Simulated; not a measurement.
# MoSeS (2H monolayer): converging the G0W0 gap

Aim: see how the G0W0 gap of MoSeS (2H monolayer) on PBE moves with empty bands and screening cutoff, and what each rung costs.

Program: an electronic-structure code. Level of theory: G0W0 on PBE, plane waves, PAW; PAW set soft_1. Results are calculated unless marked as measured.

## Step 1: Set-up

The cell holds 3 atoms: 1 Mo, 1 S and 1 Se. Cell: a = 3.217 Å, b = 3.217 Å, c = 29.700 Å, α = 90.0°, β = 90.0°, γ = 120.0°. Vacuum lies along c.

The structure was relaxed with PBE-D3(BJ). The runs that relaxed it are not among those shown. The Coulomb interaction is cut off across the vacuum.

## Step 2: 141 empty bands, screening to 38 eV

G0W0 replaces the xc potential by the self-energy, built once from these orbitals. Only a window of levels is corrected, while the sums run over the empty bands that the input names. This step takes PAW set soft_1 files.

input.yaml reads:

```yaml
crystal:
  lattice:
    - [3.2168988075, 0.0, 0.0]
    - [-1.6084494037, 2.7859160887, 0.0]
    - [0.0, 0.0, 29.7]
  atoms:
    - { symbol: Mo, position: [0.3333333333, 0.6666666667, 0.5029553713] }
    - { symbol: S, position: [0.6666666667, 0.3333333333, 0.5545976307] }
    - { symbol: Se, position: [0.6666666667, 0.3333333333, 0.4454023693] }
  periodic: [true, true, false]
kpoints:
  mp_grid: { grid: [9, 9, 1] }
hamiltonian:
  xc: pbe
  pseudopotentials: { kind: paw, paw: { folder: soft_1 } }
scf:
  occupations: { method: fixed }
gw:
  n_empty_bands: 141
  ecut_chi: 38
  qp_bands: [v2, c2]
  qp_kpoints: band_edges
  screening: { model: contour_deformation }
```

Started as:

```console
$ dft run input.yaml --threads 2 --pin off --max-ram 73728MiB --backend cuda --events-out ev --progress --plain --runs-dir out --devices 1 --max-vram 13GiB
```

Numbers of over 12 decimals in the logs are rounded to 6 here.

Output:

```text
GPUs: using 1 of 1 available (devices: 1).
Engine: dft, x86_64-unknown-linux-gnu
Pseudopotentials: kind: paw
Pseudopotential: Mo, paw, valence charge 14, recommended cutoff 420 eV (normal), soft_1/Mo.paw
Pseudopotential: S, paw, valence charge 6, recommended cutoff 420 eV (normal), soft_1/S.paw
Pseudopotential: Se, paw, valence charge 16, recommended cutoff 420 eV (normal), soft_1/Se.paw
Functional definition: PBE
  parameter kappa = 0.804
  parameter beta = 0.066725
  exchange = pbe_x(kappa = kappa, mu = beta*pi^2/3)
  correlation = pbe_c(beta = beta)
device memory: the entry about to start is reckoned to put 1.4 GiB on a device that reports 36.3 GiB free (of which the cap on the GPU budget leaves the run 13.0 GiB)
GPU FFT provider: cuFFT
GPU libraries: cuBLAS 13.8.2, cuFFT 12.4.0, cuSOLVER 12.3.4
Crystal: 3 atoms, lattice volume = 266.172 Å³
Basis set: ecut = 420 eV, 5283 PW (Γ)
Bands: 22, of which v1, the nominal top of the filled ones, is band 18 counted from 1 (17 counted from 0)
Symmetry: 6 space group operations
Space group: P3m1 (ITA 156), of the structure as read, at distance tolerance 6.4e-5 Å
k-points: 12 of 81 (time reversal used)
Non-local potential: Mo, projectors of the file, l = 0: 3, l = 1: 2, l = 2: 2, l = 3: 1
Non-local potential: S, projectors of the file, l = 0: 2, l = 1: 2, l = 2: 1
Non-local potential: Se, projectors of the file, l = 0: 2, l = 1: 2, l = 2: 3, l = 3: 1
PAW form: soft (Blöchl's): semilocal exchange-correlation on the pseudo side does not see the compensation charge
PAW one-centre angular grid: Mo, 590 points (default); XC on 64 Gauss nodes
PAW one-centre angular grid: S, 110 points (default); XC on 64 Gauss nodes
PAW one-centre angular grid: Se, 590 points (default); XC on 64 Gauss nodes
Initial density: superposition of atomic densities (neutral atoms: chi_scale 0, normalization atom)
Initial wavefunctions: pseudopotential atomic-orbital guess
GPU buffer pool allocated for 115200 grid points (all kernels)
GPU transforms: local potential and band sums: pruned to the plane-wave sphere, on 24×24×200
Functional: x = pbe(κ = 0.804, μ = 0.219515), c = pbe(β = 0.066725)
SCF iter   1: F=—  HF=-11330.763446 eV  |F-HF|=—  |Δ(HF+E_count)|=         —  Δρ=3.63e-2  dr2=5.47e0  ethr=3.10e-3  ⟨swp⟩=7.5  Hψ=1556  notcnv=0  defer=19
preconditioner: auto → Resta (q_TF=auto, 1.955 Å⁻¹)  ε∞=2.2  [insulator: Δε(μ)=1.750 eV  Ē_g=8.655 eV  n_scr=18 (ndim 8)  ℏωp=9.7 eV  f_vac=0.757  ε∞_Penn≈2.2  vacuum switching on, ρ_ref=5.4e-3 e/Å³]
SCF iter   2: F=—  HF=-11330.349823 eV  |F-HF|=—  |Δ(HF+E_count)|=   4.14e-1  Δρ=2.74e-2  dr2=6.48e0  ethr=3.10e-3  ⟨swp⟩=4.8  Hψ=838  notcnv=0  defer=18
SCF iter   3: F=—  HF=-11329.586069 eV  |F-HF|=—  |Δ(HF+E_count)|=   7.64e-1  Δρ=1.06e-2  dr2=2.98e-1  ethr=3.10e-3  ⟨swp⟩=5.1  Hψ=749  notcnv=0  defer=22
SCF iter   4: F=—  HF=-11329.528290 eV  |F-HF|=—  |Δ(HF+E_count)|=   5.78e-2  Δρ=2.55e-3  dr2=1.36e-2  ethr=8.27e-4  ⟨swp⟩=3.3  Hψ=576  notcnv=0  defer=24
SCF iter   5: F=—  HF=-11329.529927 eV  |F-HF|=—  |Δ(HF+E_count)|=   1.64e-3  Δρ=7.56e-4  dr2=1.23e-2  ethr=3.78e-5  ⟨swp⟩=4.3  Hψ=615  notcnv=0  defer=24
SCF iter   6: F=—  HF=-11329.529270 eV  |F-HF|=—  |Δ(HF+E_count)|=   6.57e-4  Δρ=4.93e-4  dr2=3.59e-3  ethr=3.43e-5  ⟨swp⟩=3.8  Hψ=371  notcnv=0  defer=24
SCF iter   7: F=—  HF=-11329.529031 eV  |F-HF|=—  |Δ(HF+E_count)|=   2.38e-4  Δρ=1.95e-4  dr2=5.44e-4  ethr=9.97e-6  ⟨swp⟩=2.5  Hψ=394  notcnv=0  defer=24
SCF iter   8: F=—  HF=-11329.529011 eV  |F-HF|=—  |Δ(HF+E_count)|=   2.02e-5  Δρ=4.65e-5  dr2=9.25e-6  ethr=1.51e-6  ⟨swp⟩=2.7  Hψ=403  notcnv=0  defer=24
SCF iter   9: F=—  HF=-11329.529019 eV  |F-HF|=—  |Δ(HF+E_count)|=   8.04e-6  Δρ=1.81e-5  dr2=1.04e-6  ethr=2.57e-8  ⟨swp⟩=3.2  Hψ=567  notcnv=0  defer=22
SCF iter  10: F=—  HF=-11329.529019 eV  |F-HF|=—  |Δ(HF+E_count)|=   1.94e-7  Δρ=7.26e-6  dr2=3.64e-7  ethr=2.90e-9  ⟨swp⟩=4.2  Hψ=632  notcnv=0  defer=22
SCF iter  11: F=—  HF=-11329.529019 eV  |F-HF|=—  |Δ(HF+E_count)|=   4.73e-8  Δρ=3.74e-6  dr2=1.07e-7  ethr=1.01e-9  ⟨swp⟩=1.5  Hψ=306  notcnv=0  defer=22
SCF iter  12: F=-11329.529019 eV  HF=-11329.529019 eV  |F-HF|=3.09e-9  |Δ(HF+E_count)|=   1.23e-8  Δρ=7.12e-7  dr2=3.25e-9  ethr=2.78e-10  ⟨swp⟩=11.1  Hψ=1400  notcnv=0
SCF 1 converged in 12 iterations: F = -11329.529019 eV  dr2 = 3.25e-9
  greatest PAW one-centre occupation: 1.000 electrons in one spin orbital (limit 2), on the Se atom at site 2 (counted from 0), in its partial waves of l = 2
device memory: the entry about to start is reckoned to put 1.5 GiB (of the 1.6 GiB reckoned in all, the device holds 0.1 GiB already) on a device that reports 35.6 GiB free (of which the cap on the GPU budget leaves the run 12.9 GiB)
NSCF: frozen V_eff on 12 k-points, pencils in batches of 32, up to order 88
the band table was solved once the SCF had ended and its energy, with any forces and stress, was formed, with the checks that follow a solve (1997 applications of the Hamiltonian). They found nothing against the state; the energy, forces and stress were not computed again (output.eigenvalues in the input reference)
device memory: the entry about to start is reckoned to put 3.1 GiB on a device that reports 32.2 GiB free (of which the cap on the GPU budget leaves the run 13.0 GiB)
NSCF: frozen V_eff on 12 k-points
G₀W₀ screening: q 1/12
[... further progress lines ...]
device memory: the entry about to start is reckoned to put 0.7 GiB on a device that reports 27.2 GiB free (of which the cap on the GPU budget leaves the run 13.0 GiB)
NSCF: frozen V_eff on 1 k-points
SCF converged after 12 iterations
Free energy (F): -11329.529019 eV
Harris-Foulkes:  -11329.529019 eV  (|F-HF|=3.09e-9)
Internal energy: -11329.529019 eV  (E = F + TS)
E sigma→0 (E₀):  -11329.529019 eV
Fermi energy:    -5.617196 eV
--- Per-component energies (eV) ---
  E_band       = -1096.572775
  E_kinetic    = 639.394071
  E_local      = -81320.838144  (includes V_loc(G=0)·N_el)
  E_nonlocal   = -171.648922
  E_hartree    = 40253.530977
  E_xc         = -350.803391
  E_vxc        = -393.582233  (∫ρ·V_xc dr)
  E_paw        = -5950.170594  (= ΣΔE_a)
  E_vpaw       = -356.963190  (= ΣTr[D̂ρ^β])
  E_aug_tail   = -0.000322  (compensation charges beyond the density's cutoff)
  E_ewald      = 35571.007307
  E_smearing   = -0.000000  (= −TS)
  E_closure    = -0.000000  (closes the sum)
  Σ components = -11329.529019   (vs F -11329.529019, Δ=0.00e0)
--- Band table (eV; the first three rows and the last of 12) ---
  k-point 0: bands = [... 14 lower, -7.6125, -6.7569, -6.7569, -5.7057, -2.7302, -2.7302, -2.3959, -2.3959]
  k-point 1: bands = [... 14 lower, -7.9048, -6.9815, -6.6903, -5.7652, -3.0860, -2.9383, -2.6971, -2.3918]
  k-point 2: bands = [... 14 lower, -7.8847, -7.0852, -6.9550, -6.1666, -3.6740, -3.1265, -2.8605, -1.9102]
  k-point 11: bands = [... 14 lower, -9.0789, -8.5585, -7.7737, -5.6172, -3.9447, -2.8069, -2.2301, -0.8719]
--- G₀W₀: contour deformation, 6 samples at zero and on the imaginary axis and 2 off it, 81 q-points, 141 empty bands' worth ---
  eigenvalues of the whole cell's RPA ε∞ on this k-mesh (on a slab, of 1 + 4πα/V) = 1.1744, 4.1441, 4.1441; static W/v taken at q = 0 is 0.457188
  gw.qp_kpoints: band_edges: 12 of 12 stored k-points solved, in 1 pass; an edge of the gap read off the rows below is read off those points alone
    ik  band        ε_KS         Σx   Σc(E_QP)       V_xc       Z   E_QP_lin       E_QP  E_QP is
     0    17     -6.7569   -20.1601     1.6335   -18.8664  0.7257    -6.4199    -6.4172  root
     0    18     -5.7057   -18.4565     1.2496   -17.4487  0.7230    -5.4652    -5.4639  root
     0    19     -2.7302   -13.8195    -3.6007   -18.4785  0.7222    -1.6252    -1.6720  root
     0    20     -2.7302   -13.8195    -3.6007   -18.4785  0.7222    -1.6252    -1.6720  root
     1    17     -6.6903   -18.5696     1.9468   -16.7023  0.7324    -6.6109    -6.6106  root
     1    18     -5.7652   -18.7562     1.3392   -17.6760  0.7223    -5.5076    -5.5061  root
     1    19     -3.0860   -13.4647    -3.3949   -17.8359  0.7301    -2.0702    -2.1096  root
     1    20     -2.9383   -13.6378    -3.6303   -18.2967  0.7242    -1.8664    -1.9097  root
     2    17     -6.9550   -17.8066     2.3207   -15.3977  0.7281    -7.0434    -7.0432  root
     2    18     -6.1666   -19.0447     1.5520   -17.7531  0.7176    -5.9079    -5.9062  root
     2    19     -3.6740   -13.3231    -3.3417   -17.6150  0.7312    -2.6920    -2.7238  root
     2    20     -3.1265   -14.4271    -3.4139   -18.8642  0.7184    -2.0582    -2.1032  root
     3    17     -6.6475   -19.2557     2.0551   -17.3557  0.7262    -6.4931    -6.4924  root
     3    18     -6.5483   -18.6553     1.6598   -17.2033  0.7144    -6.3418    -6.3405  root
     3    19     -3.5287   -14.0304    -3.6205   -18.6640  0.7217    -2.4758    -2.5156  root
     3    20     -3.4205   -15.3674    -3.5563   -20.0335  0.7175    -2.2611    -2.3107  root
     4    17     -6.3369   -18.5999     2.0603   -16.6189  0.7348    -6.2577    -6.2575  root
     4    18     -6.3309   -17.9985     1.5838   -16.5373  0.7255    -6.2088    -6.2084  root
     4    19     -3.4451   -16.4501    -3.8506   -21.5083  0.7113    -2.1750    -2.2375  root
     4    20     -3.1265   -15.0999    -4.0585   -20.2470  0.7066    -1.9765    -2.0378  root
     5    17     -6.6049   -18.3260     2.0203   -16.3335  0.7336    -6.5772    -6.5772  root
     5    18     -5.9708   -19.0726     1.5456   -17.7855  0.7207    -5.7139    -5.7123  root
     5    19     -3.6212   -13.3213    -3.2784   -17.5499  0.7333    -2.6393    -2.6711  root
     5    20     -3.1148   -13.7886    -3.7259   -18.5846  0.7304    -2.0021    -2.0447  root
[...]
10    17     -7.5174   -19.0984     2.7697   -16.3141  0.7049    -7.5320    -7.5320  root
    10    18     -5.8596   -18.9810     1.0485   -18.2733  0.7240    -5.5211    -5.5187  root
    10    19     -3.6533   -15.8223    -3.4510   -20.3862  0.7172    -2.4919    -2.5404  root
    10    20     -2.7364   -14.5317    -4.0765   -19.6859  0.7109    -1.5971    -1.6587  root
    11    17     -7.7737   -19.7101     2.8983   -16.8493  0.6924    -7.7361    -7.7361  root
    11    18     -5.6172   -19.0300     0.7611   -18.6626  0.7254    -5.2264    -5.2236  root
    11    19     -3.9447   -16.0944    -3.2381   -20.4612  0.7217    -2.7728    -2.8161  root
    11    20     -2.8069   -12.9626    -3.8972   -17.8890  0.7270    -1.7354    -1.7777  root
```

The job ended after 29 s (1 × NVIDIA H100 80GB HBM3 (shared by 6 runs) with 2 threads of AMD EPYC 7R13 (Zen 3), shared host; peak memory 1.3 GiB).

Numbers from this step:

```yaml
bands_summed: 159
plane_waves_in_the_screening_matrix: 155
q_points_in_the_mesh: 81
g0w0_gap_on_the_mesh: 2.340 eV
k_of_the_valence_top: 0.3333, 0.3333, 0
k_of_the_conduction_bottom: 0.1111, 0.2222, 0
starting_gap_on_the_mesh: 1.672 eV
z_at_the_valence_top: 0.7254
z_at_the_conduction_bottom: 0.7315
least_direct_g0w0_gap_on_the_computed_points: 2.407 eV
```

The gap on the mesh goes from 1.67 eV to 2.34 eV, a correction of +0.67 eV, though a band edge has moved to another state.

## Step 3: 353 empty bands, screening to 70 eV

Another rung: the empty bands reach about as high as the screening cutoff, so the two stay in balance.

input.yaml, as its differences from that of step 2:

```diff
@@ -17,5 +17,6 @@
   occupations: { method: fixed }
+  convergence: { dr2_threshold: 1.0e-10 }
 gw:
-  n_empty_bands: 141
-  ecut_chi: 38
+  n_empty_bands: 353
+  ecut_chi: 70.0
   qp_bands: [v2, c2]
```

Output:

```text
GPUs: using 1 of 1 available (devices: 1).
[...]
GPU FFT provider: cuFFT
GPU libraries: cuBLAS 13.8.2, cuFFT 12.4.0, cuSOLVER 12.3.4
Crystal: 3 atoms, lattice volume = 266.172 Å³
Basis set: ecut = 420 eV, 5283 PW (Γ)
Bands: 22, of which v1, the nominal top of the filled ones, is band 18 counted from 1 (17 counted from 0)
[... 1 set-up line as in the run before ...]
[...]
k-points: 12 of 81 (time reversal used)
[...]
GPU buffer pool allocated for 115200 grid points (all kernels)
[...]
SCF iter   1: F=—  HF=-11330.763446 eV  |F-HF|=—  |Δ(HF+E_count)|=         —  Δρ=3.63e-2  dr2=5.47e0  ethr=3.10e-3  ⟨swp⟩=7.5  Hψ=1556  notcnv=0  defer=19
[...]
SCF iter  15: F=-11329.529019 eV  HF=-11329.529019 eV  |F-HF|=1.20e-10  |Δ(HF+E_count)|=  6.91e-11  Δρ=5.20e-8  dr2=2.10e-11  ethr=1.00e-12  ⟨swp⟩=11.8  Hψ=1540  notcnv=0
SCF 1 converged in 15 iterations: F = -11329.529019 eV  dr2 = 2.10e-11
[...]
NSCF: frozen V_eff on 12 k-points, pencils in batches of 32, up to order 88
[...]
NSCF: frozen V_eff on 12 k-points
G₀W₀ screening: q 1/12
[... further progress lines ...]
[...]
SCF converged after 15 iterations
Free energy (F): -11329.529019 eV
[...]
Internal energy: -11329.529019 eV  (E = F + TS)
E sigma→0 (E₀):  -11329.529019 eV
Fermi energy:    -5.617213 eV
[...]
--- Band table (eV; the first three rows and the last of 12) ---
  k-point 0: bands = [... 14 lower, -7.6125, -6.7569, -6.7569, -5.7057, -2.7302, -2.7302, -2.3959, -2.3959]
  k-point 1: bands = [... 14 lower, -7.9049, -6.9815, -6.6903, -5.7652, -3.0860, -2.9383, -2.6971, -2.3918]
  k-point 2: bands = [... 14 lower, -7.8847, -7.0852, -6.9550, -6.1666, -3.6740, -3.1265, -2.8605, -1.9102]
  k-point 11: bands = [... 14 lower, -9.0789, -8.5585, -7.7737, -5.6172, -3.9448, -2.8069, -2.2301, -0.8719]
[...]
0    17     -6.7569   -20.1602     1.2924   -18.8664  0.7185    -6.7583    -6.7583  root
     0    18     -5.7057   -18.4565     0.9468   -17.4487  0.7159    -5.7668    -5.7667  root
     0    19     -2.7302   -13.8195    -3.9317   -18.4785  0.7140    -1.9838    -2.0030  root
     0    20     -2.7302   -13.8195    -3.9317   -18.4785  0.7140    -1.9838    -2.0030  root
     1    17     -6.6903   -18.5696     1.6390   -16.7023  0.7259    -6.9200    -6.9186  root
     1    18     -5.7652   -18.7562     1.0295   -17.6760  0.7150    -5.8158    -5.8158  root
     1    19     -3.0860   -13.4647    -3.7118   -17.8359  0.7231    -2.4114    -2.4266  root
     1    20     -2.9383   -13.6378    -3.9444   -18.2967  0.7164    -2.2057    -2.2238  root
[...]
11    17     -7.7737   -19.7101     2.6205   -16.8493  0.6859    -8.0160    -8.0139  root
    11    18     -5.6172   -19.0300     0.4278   -18.6626  0.7184    -5.5570    -5.5569  root
    11    19     -3.9448   -16.0944    -3.5893   -20.4612  0.7136    -3.1500    -3.1673  root
    11    20     -2.8069   -12.9626    -4.1918   -17.8891  0.7206    -2.0529    -2.0723  root
```

It took 52 s on 1 × NVIDIA H100 80GB HBM3 (shared by 6 runs) with 2 threads; peak memory 1.8 GiB; 72 s of CPU time.

Numbers from this step:

```yaml
bands_summed: 371
plane_waves_in_the_screening_matrix: 353
q_points_in_the_mesh: 81
g0w0_gap_on_the_mesh: 2.372 eV
k_of_the_valence_top: 0.3333, 0.3333, 0
k_of_the_conduction_bottom: 0.1111, 0.2222, 0
starting_gap_on_the_mesh: 1.672 eV
z_at_the_valence_top: 0.7184
z_at_the_conduction_bottom: 0.7247
least_direct_g0w0_gap_on_the_computed_points: 2.390 eV
```

Against the run with 9×9×1 mesh, 141 empty bands, screening to 38 eV, PAW set soft_1 files, the gap moves by +0.03 eV.

## Step 4: The runs together

Times are wall times on 1 × NVIDIA H100 80GB HBM3 (shared by 6 runs) with 2 threads of AMD EPYC 7R13 (Zen 3), shared host, good to a factor of about two.

```csv
mesh,files,frequency,bands summed,cutoff (eV),start (eV),G0W0 (eV),time,host memory (GiB)
9×9×1,PAW set soft_1,contour deformation,159,38,1.672,2.340,29 s,1.3
9×9×1,PAW set soft_1,contour deformation,371,70,1.672,2.372,52 s,1.8
```

The parts of the quasiparticle energy at the two band edges (eV; QP = start + Σx + Σc − Vxc):

```csv
run,edge,start,Σx,Σc,Vxc,Z,QP
159 bands,valence top,-5.62,-19.03,0.76,-18.66,0.73,-5.22
159 bands,conduction bottom,-3.84,-13.58,-3.26,-17.80,0.73,-2.88
371 bands,valence top,-5.62,-19.03,0.43,-18.66,0.72,-5.56
371 bands,conduction bottom,-3.84,-13.58,-3.56,-17.80,0.72,-3.19
```

 Where G0W0 reorders the edges (159 bands and 371 bands), the two states listed lie further apart at the start than the starting gap.

## Step 5: Results

```json
{
 "159 bands, 38 eV": "2.340 eV",
 "371 bands, 70 eV": "2.372 eV",
 "mesh and start": "9×9×1, PBE"
}
```

**Reading.** From 159 to 371 bands the gap moves by +0.03 eV. Σc changes by −0.33 eV at the valence top and −0.30 eV at the conduction bottom, so the levels themselves move more than the gap between them. The states at the edges change along the series or lie close to crossing, so no limit is drawn from it. The mesh in the plane is coarse for a sheet; gap and any exciton binding can still move on denser ones. The many-body steps are scalar-relativistic: spin-orbit coupling is not in them.

[Paths, hosts, dates, memory and timing lines, banners, echoed tables and standing remarks are left out of the program output.]

[Logs are printed without paths, hosts, clocks, repeated set-up lines and the standing remarks that a program may print on its own settings, such as how far it seeks lower states.]

[Runs of the session that timed out or met a known fault of the program may be left out.]

[Cells called generated may have been cut or substituted from an entry of the Crystallography Open Database or the Materials Project.]

[Hosts, paths, dates, database ids (printed as entryN), source tags and the programs' standing remarks are cut or masked in the printed files.]
